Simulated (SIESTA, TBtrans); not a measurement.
# Transport through 17 atomic layers of CdS(001), S-terminated, between Au(100) leads (relaxed at zero bias, lead layers held), part 3 of 3

A study of how the conductance of 17 atomic layers of CdS(001), S-terminated, between Au(100) leads (relaxed at zero bias, lead layers held) changes with the level of theory. The current runs along the third cell vector; the first and last atoms are layers of the leads.

SIESTA 5.4.2 and TBtrans 5.4.2; PBE, numerical atomic orbitals (DZP), PseudoDojo norm-conserving files converted to PSML; other levels are named step by step (the session's first sound run).

So far, conductance (G₀): step 5 (transmission at zero bias, case PBE, DZP, periodic) 3.4e-4. Also open channels of the lead: step 5 1.92.

### 6. Self-consistent junction, 0 V, case basis SZP

This step: PBE, numerical atomic orbitals (SZP), PseudoDojo norm-conserving files converted to PSML; periodic run of the junction (SIESTA 5.4.2).

Changed here: basis SZP. A smaller basis is cheaper as a rule and a larger one more complete; the conductance shows what that is worth. The electrode was run again at this level first.

Contents of DEV.fdf:

```
SystemLabel DEV
NumberOfAtoms 43
NumberOfSpecies 3
%block ChemicalSpeciesLabel
  1 79 Au
  2 16 S
  3 48 Cd
%endblock ChemicalSpeciesLabel
LatticeConstant 1.0 Ang
%block LatticeVectors
  4.170000 0.000000 0.000000
  0.000000 4.170000 0.000000
  0.000000 0.000000 51.656233
%endblock LatticeVectors
AtomicCoordinatesFormat Ang
%block AtomicCoordinatesAndAtomicSpecies
  0.000000 0.000000 1.042500 1
  2.085000 2.085000 1.042500 1
  2.085000 0.000000 3.127500 1
  0.000000 2.085000 3.127500 1
  0.000000 0.000000 5.212500 1
  2.085000 2.085000 5.212500 1
  2.085000 0.000000 7.297500 1
  0.000000 2.085000 7.297500 1
  -0.000000 -0.000000 9.297359 1
  2.085000 2.085000 9.296367 1
  2.085000 0.000000 11.218831 1
  -0.000000 2.085000 11.417709 1
  -0.000000 0.000000 13.074537 2
  2.085000 -0.000000 14.520905 3
  2.085000 2.085000 15.942071 2
  0.000000 2.085000 17.386735 3
  -0.000000 0.000000 18.840624 2
  2.085000 0.000000 20.316536 3
  2.085000 2.085000 21.798680 2
  -0.000000 2.085000 23.292748 3
  0.000000 0.000000 24.786168 2
  2.085000 -0.000000 26.280211 3
  2.085000 2.085000 27.773504 2
  0.000000 2.085000 29.256430 3
  -0.000000 -0.000000 30.731539 2
  2.085000 -0.000000 32.185111 3
  2.085000 2.085000 33.630658 2
  0.000000 2.085000 35.052772 3
  0.000000 0.000000 36.503530 2
  2.085000 0.000000 38.166389 1
  0.000000 2.085000 38.372054 1
  -0.000000 -0.000000 40.310099 1
  2.085000 2.085000 40.313884 1
  2.085000 0.000000 42.343688 1
  -0.000000 2.085000 42.340588 1
  0.000000 0.000000 44.358733 1
  2.085000 2.085000 44.358733 1
  2.085000 0.000000 46.443733 1
  0.000000 2.085000 46.443733 1
  0.000000 0.000000 48.528733 1
  2.085000 2.085000 48.528733 1
  2.085000 0.000000 50.613733 1
  0.000000 2.085000 50.613733 1
%endblock AtomicCoordinatesAndAtomicSpecies
XC.Functional GGA
XC.Authors PBE
PAO.BasisSize SZP
PAO.EnergyShift 0.01 Ry
PAO.SplitNorm 0.15
Mesh.Cutoff 300 Ry
ElectronicTemperature 300 K
Spin non-polarized
MaxSCFIterations 200
SCF.MustConverge true
SCF.DM.Tolerance 0.0001
SCF.H.Tolerance 0.001 eV
SCF.Mixer.Method Pulay
SCF.Mixer.Weight 0.05
SCF.Mixer.History 10
WriteMullikenPop 1
%block kgrid.MonkhorstPack
  6 0 0 0.0
  0 6 0 0.0
  0 0 2 0.0
%endblock kgrid.MonkhorstPack
%block TS.Elecs
  Left
  Right
%endblock TS.Elecs
%block TS.Elec.Left
  HS ELEC.TSHS
  DM-init bulk
  chemical-potential Left
  semi-inf-direction -A3
  electrode-position 1
  bulk true
  Eta 0.0001 eV
  Out-of-core true
  tbt.Out-of-core false
%endblock TS.Elec.Left
%block TS.Elec.Right
  HS ELEC.TSHS
  DM-init bulk
  chemical-potential Right
  semi-inf-direction +A3
  electrode-position end -1
  bulk true
  Eta 0.0001 eV
  Out-of-core true
  tbt.Out-of-core false
%endblock TS.Elec.Right
%block TS.ChemPots
  Left
  Right
%endblock TS.ChemPots
%block TS.ChemPot.Left
  mu V/2
  contour.eq
    begin
      C-Left
      T-Left
    end
%endblock TS.ChemPot.Left
%block TS.Contour.C-Left
  part circle
  from -130.0 eV + V/2 to -10 kT + V/2
  points 40
  method g-legendre
%endblock TS.Contour.C-Left
%block TS.Contour.T-Left
  part tail
  from prev to inf
  points 10
  method g-fermi
%endblock TS.Contour.T-Left
%block TS.ChemPot.Right
  mu -V/2
  contour.eq
    begin
      C-Right
      T-Right
    end
%endblock TS.ChemPot.Right
%block TS.Contour.C-Right
  part circle
  from -130.0 eV - V/2 to -10 kT - V/2
  points 40
  method g-legendre
%endblock TS.Contour.C-Right
%block TS.Contour.T-Right
  part tail
  from prev to inf
  points 10
  method g-fermi
%endblock TS.Contour.T-Right
TS.Elecs.Neglect.Principal true
TS.Contours.Eq.Pole 2.5 eV
%block TS.Contours.nEq
  neq
%endblock TS.Contours.nEq
%block TS.Contour.nEq.neq
  part line
  from -|V|/2 - 5 kT to |V|/2 + 5 kT
  delta 0.02 eV
  method mid-rule
%endblock TS.Contour.nEq.neq
Diag.ParallelOverK true
SaveElectrostaticPotential true
DM.UseSaveDM true
SolutionMethod diagon
TS.HS.Save true
```

Run with:

```sh
> OMP_NUM_THREADS=1 mpirun -n 4 siesta DEV.fdf > szp.scf0.out
```

The program printed:

```text
[...]
initatomlists: Number of atoms, orbitals, and projectors:     43   523   956
siesta: k-grid: Number of k-points = 46
Attempting to read DM from file... Failed...
InitMesh: MESH = 48 x 48 x 540 = 1244160
[...]
iscf     Eharris(eV)        E_KS(eV)     FreeEng(eV)     dDmax    Ef(eV) dHmax(eV)
[...]
scf:   26  -145668.602099  -145668.602099  -145668.611581  0.000013 -2.230931  0.002326
   scf:   27  -145668.602099  -145668.602099  -145668.611582  0.000010 -2.230960  0.002126
   scf:   28  -145668.602101  -145668.602100  -145668.611582  0.000032 -2.231057  0.001723
   scf:   29  -145668.602101  -145668.602100  -145668.611583  0.000024 -2.231161  0.000899
[...]
SCF Convergence by DM+H criterion
max |DM_out - DM_in|         :     0.0000235444
max |H_out - H_in|      (eV) :     0.0008986959
SCF cycle converged after 29 iterations
siesta:         Total = -145668.602100
siesta:         Fermi =      -2.231161
Job completed
```

Wall time 3.3 min (4 MPI ranks of Arm Neoverse V2, shared host); peak memory 1.2 GiB.

Numbers from this step:

```
free energy  : -145668.6116 eV
Fermi energy : -2.231 eV
orbitals     : 523
lead step    : -0.02537 eV
```

Counted from each run's Fermi level, the end layer's on-site energies lie 0.025 eV from those of the bulk electrode, a small step on average. The largest force on an atom between the electrode layers is 0.48 eV/Å.

### 7. T(E) at 0 V, case basis SZP

This step: PBE, numerical atomic orbitals (SZP), PseudoDojo norm-conserving files converted to PSML; Hamiltonian of the periodic cell between leads' self-energies (TBtrans 5.4.2).

Contents of TBT.fdf:

```
TS.Voltage 0 eV
TBT.HS DEV.TSHS
%block TBT.k
  12 0 0 0.0
  0 12 0 0.0
  0 0 1 0.0
%endblock TBT.k
%block TBT.Contour.line
  from -1.02 eV to 1.02 eV
  delta 0.04 eV
  method mid-rule
%endblock TBT.Contour.line
TBT.T.Bulk true
TBT.DOS.Gf true
TBT.T.Eig 0
TBT.Elecs.Eta 0.0001 eV
%include DEV.fdf
```

Run with:

```sh
> OMP_NUM_THREADS=1 mpirun -n 4 tbtrans TBT.fdf > szp.tbt0.out
```

The program printed:

```text
[set-up: chosen lines alone; mixer, timer, moment and ruler lines and repeats of a warning are left out throughout]
                           *  WELCOME TO TBtrans  *
reinit: Reading from file TBT.fdf
reinit: System Label: DEV
tbt: Number of transport k-points = 74
tbt: Electronic temperature (reference)             =  300.0000 K
tbt: No applied bias
tbt:           >> Electrodes <<
tbt: >> Left
tbt:   Chemical shift                               =    0.000000 eV
tbt:   Electronic temperature                       =  300.000000 K
[...]
tbt:   Electronic temperature                       =  300.000000 K
tbt:   Electrode self-energy imaginary Eta          =  0.1000E-03 eV
ts:              >> TBtrans contour <<
 Left principal cell is perfect!
 Right principal cell is perfect!
Region (27): [A]-device
  [ 9 -- 35 ]
  [ 1 -- 8 ]
  [ 9 -- 14 ]
  [ 36 -- 43 ]
  [ 30 -- 35 ]
Region (6): [TRI] device region
tbt: [memory] sum of electrode and sparse: 6.232 MB
tbt: Estimated file size of DEV.TBT.nc: 7.581 MB
[...]
Currents (ensure entire Fermi function window):
Left -> Right, V [V] / I [A]:  0.00000     V /  0.00000     A
Left -> Right, V [V] / P [W]:  0.00000     V /  0.00000     W
```

The job ended after 1.8 min (4 MPI ranks; peak memory 0.19 GiB).

This step gave:

- transmission at the Fermi level: 6.50e-5
- open channels of the lead: 1.868
- conductance: 6.65e-5 G₀
- conductance per area: 2.96e10 S/m²
- thermopower: -23.18 μV/K

One spin. Transmission against energy, zero at the Fermi level:

```tsv
energy (eV)	transmission
-1.000	8.4e-4
-0.920	4.9e-4
-0.880	1.4e-4
-0.800	9.4e-5
-0.720	6.7e-5
-0.640	5.3e-5
-0.600	4.9e-5
-0.520	4.3e-5
-0.440	4.0e-5
-0.360	3.9e-5
-0.320	3.9e-5
-0.240	4.1e-5
-0.160	4.5e-5
-0.120	4.8e-5
-0.040	5.8e-5
0.000	6.5e-5
0.040	7.4e-5
0.120	1.0e-4
0.160	1.2e-4
0.240	1.9e-4
0.320	3.2e-4
0.360	4.4e-4
0.440	9.7e-4
0.520	0.00281
0.600	0.00723
0.640	0.00683
0.720	0.00608
0.800	0.0193
0.840	0.0292
0.880	0.0221
0.920	0.0150
1.000	0.0165
```

The conductance is 6.6e-5 G0, 0.20 times that of the case PBE, DZP, periodic. The thermopower is negative, since T(E) rises through the Fermi level. A single transverse k-point gives 84 % of T at the Fermi level, so the value hangs on the mesh. Per area that is a resistance of 33.8 Ω µm².

### 8. Levels compared

This step: transmission of one junction over levels of basis, functional and code, with cost (SIESTA post-processed).

The levels are set side by side. They share one geometry, unless a row names other leads, so they differ by the settings that each row names.

Times from shared hosts. Ladder, by row:

```tsv
level	program	T at E_F, sum over listed spins	conductance (G0)	r.m.s. of T(E) from the first row	core-minutes, all zero-bias steps
PBE, DZP, periodic	TBtrans	3.22e-4	3.40e-4	0	62.1
basis SZP	TBtrans	6.50e-5	6.65e-5	0.006442	20.85
```

1e-10 stands for smaller values and for energies where a level's lead has no channel. Table of transmission by energy, zero at the Fermi level:

```tsv
energy (eV)	PBE, DZP, periodic	basis SZP
-1.000	6.8e-4	8.4e-4
-0.920	0.00173	4.9e-4
-0.800	2.6e-4	9.4e-5
-0.720	2.0e-4	6.7e-5
-0.600	1.4e-4	4.9e-5
-0.520	1.3e-4	4.3e-5
-0.440	1.2e-4	4.0e-5
-0.320	1.3e-4	3.9e-5
-0.240	1.4e-4	4.1e-5
-0.160	1.7e-4	4.5e-5
-0.040	2.7e-4	5.8e-5
0.000	3.2e-4	6.5e-5
0.040	4.0e-4	7.4e-5
0.160	9.4e-4	1.2e-4
0.240	0.00208	1.9e-4
0.320	0.00517	3.2e-4
0.440	0.00690	9.7e-4
0.520	0.00852	0.00281
0.600	0.0272	0.00723
0.640	0.0280	0.00683
0.720	0.0162	0.00608
0.800	0.0227	0.0193
0.840	0.0401	0.0292
0.920	0.0247	0.0150
1.000	0.0296	0.0165
```

### 9. Summary of results

| Property | Result |
| --- | --- |
| conductance, PBE, DZP, periodic | 3.4e-4 G₀ |
| conductance, basis SZP | 6.6e-5 G₀ |
| largest force component left on a free atom in the relaxation shown, at its settings | 0.0906 eV/Å |

The conductance is 3.4e-4 G0 by PBE, DZP, periodic and spans 6.6e-5 (basis SZP) to 3.4e-4 G0 (PBE, DZP, periodic) over the 2 levels of the ladder counted here; side tests aren't counted. So the choice decides the result. In the case PBE, DZP, periodic the junction passes 0.018 % of what the lead's channels allow, which is tunnelling. Among rungs that give a conductance the cost spans 21 to 62 core-minutes on shared hosts, where costs within about 30 % count as alike and the number of cycles enters too; no other level comes within 10 % of the conductance by PBE, DZP, periodic. The transverse mesh and the energy step were not refined, so the conductance is not shown to be converged. The barrier is strained to the lead's lattice, with one termination and registry; semilocal functionals give it too small a gap. Spin-orbit coupling is left out. Of the session's 8 records, 1 is not shown: repeated electrode runs and relaxations, cycles of the same form as earlier ones, some side tests of settings, or summaries that rest on unsound runs.

[Logs are printed without paths, hosts, clocks, repeated set-up lines and the standing remarks that a program may print on its own settings, such as how far it seeks lower states.]

[Hosts, paths, dates, database ids (printed as entryN), source tags and the programs' standing remarks are cut or masked in the printed files.]

[The hand estimate by Mott's formula is printed only where it lies within 25 % of the full integral.]
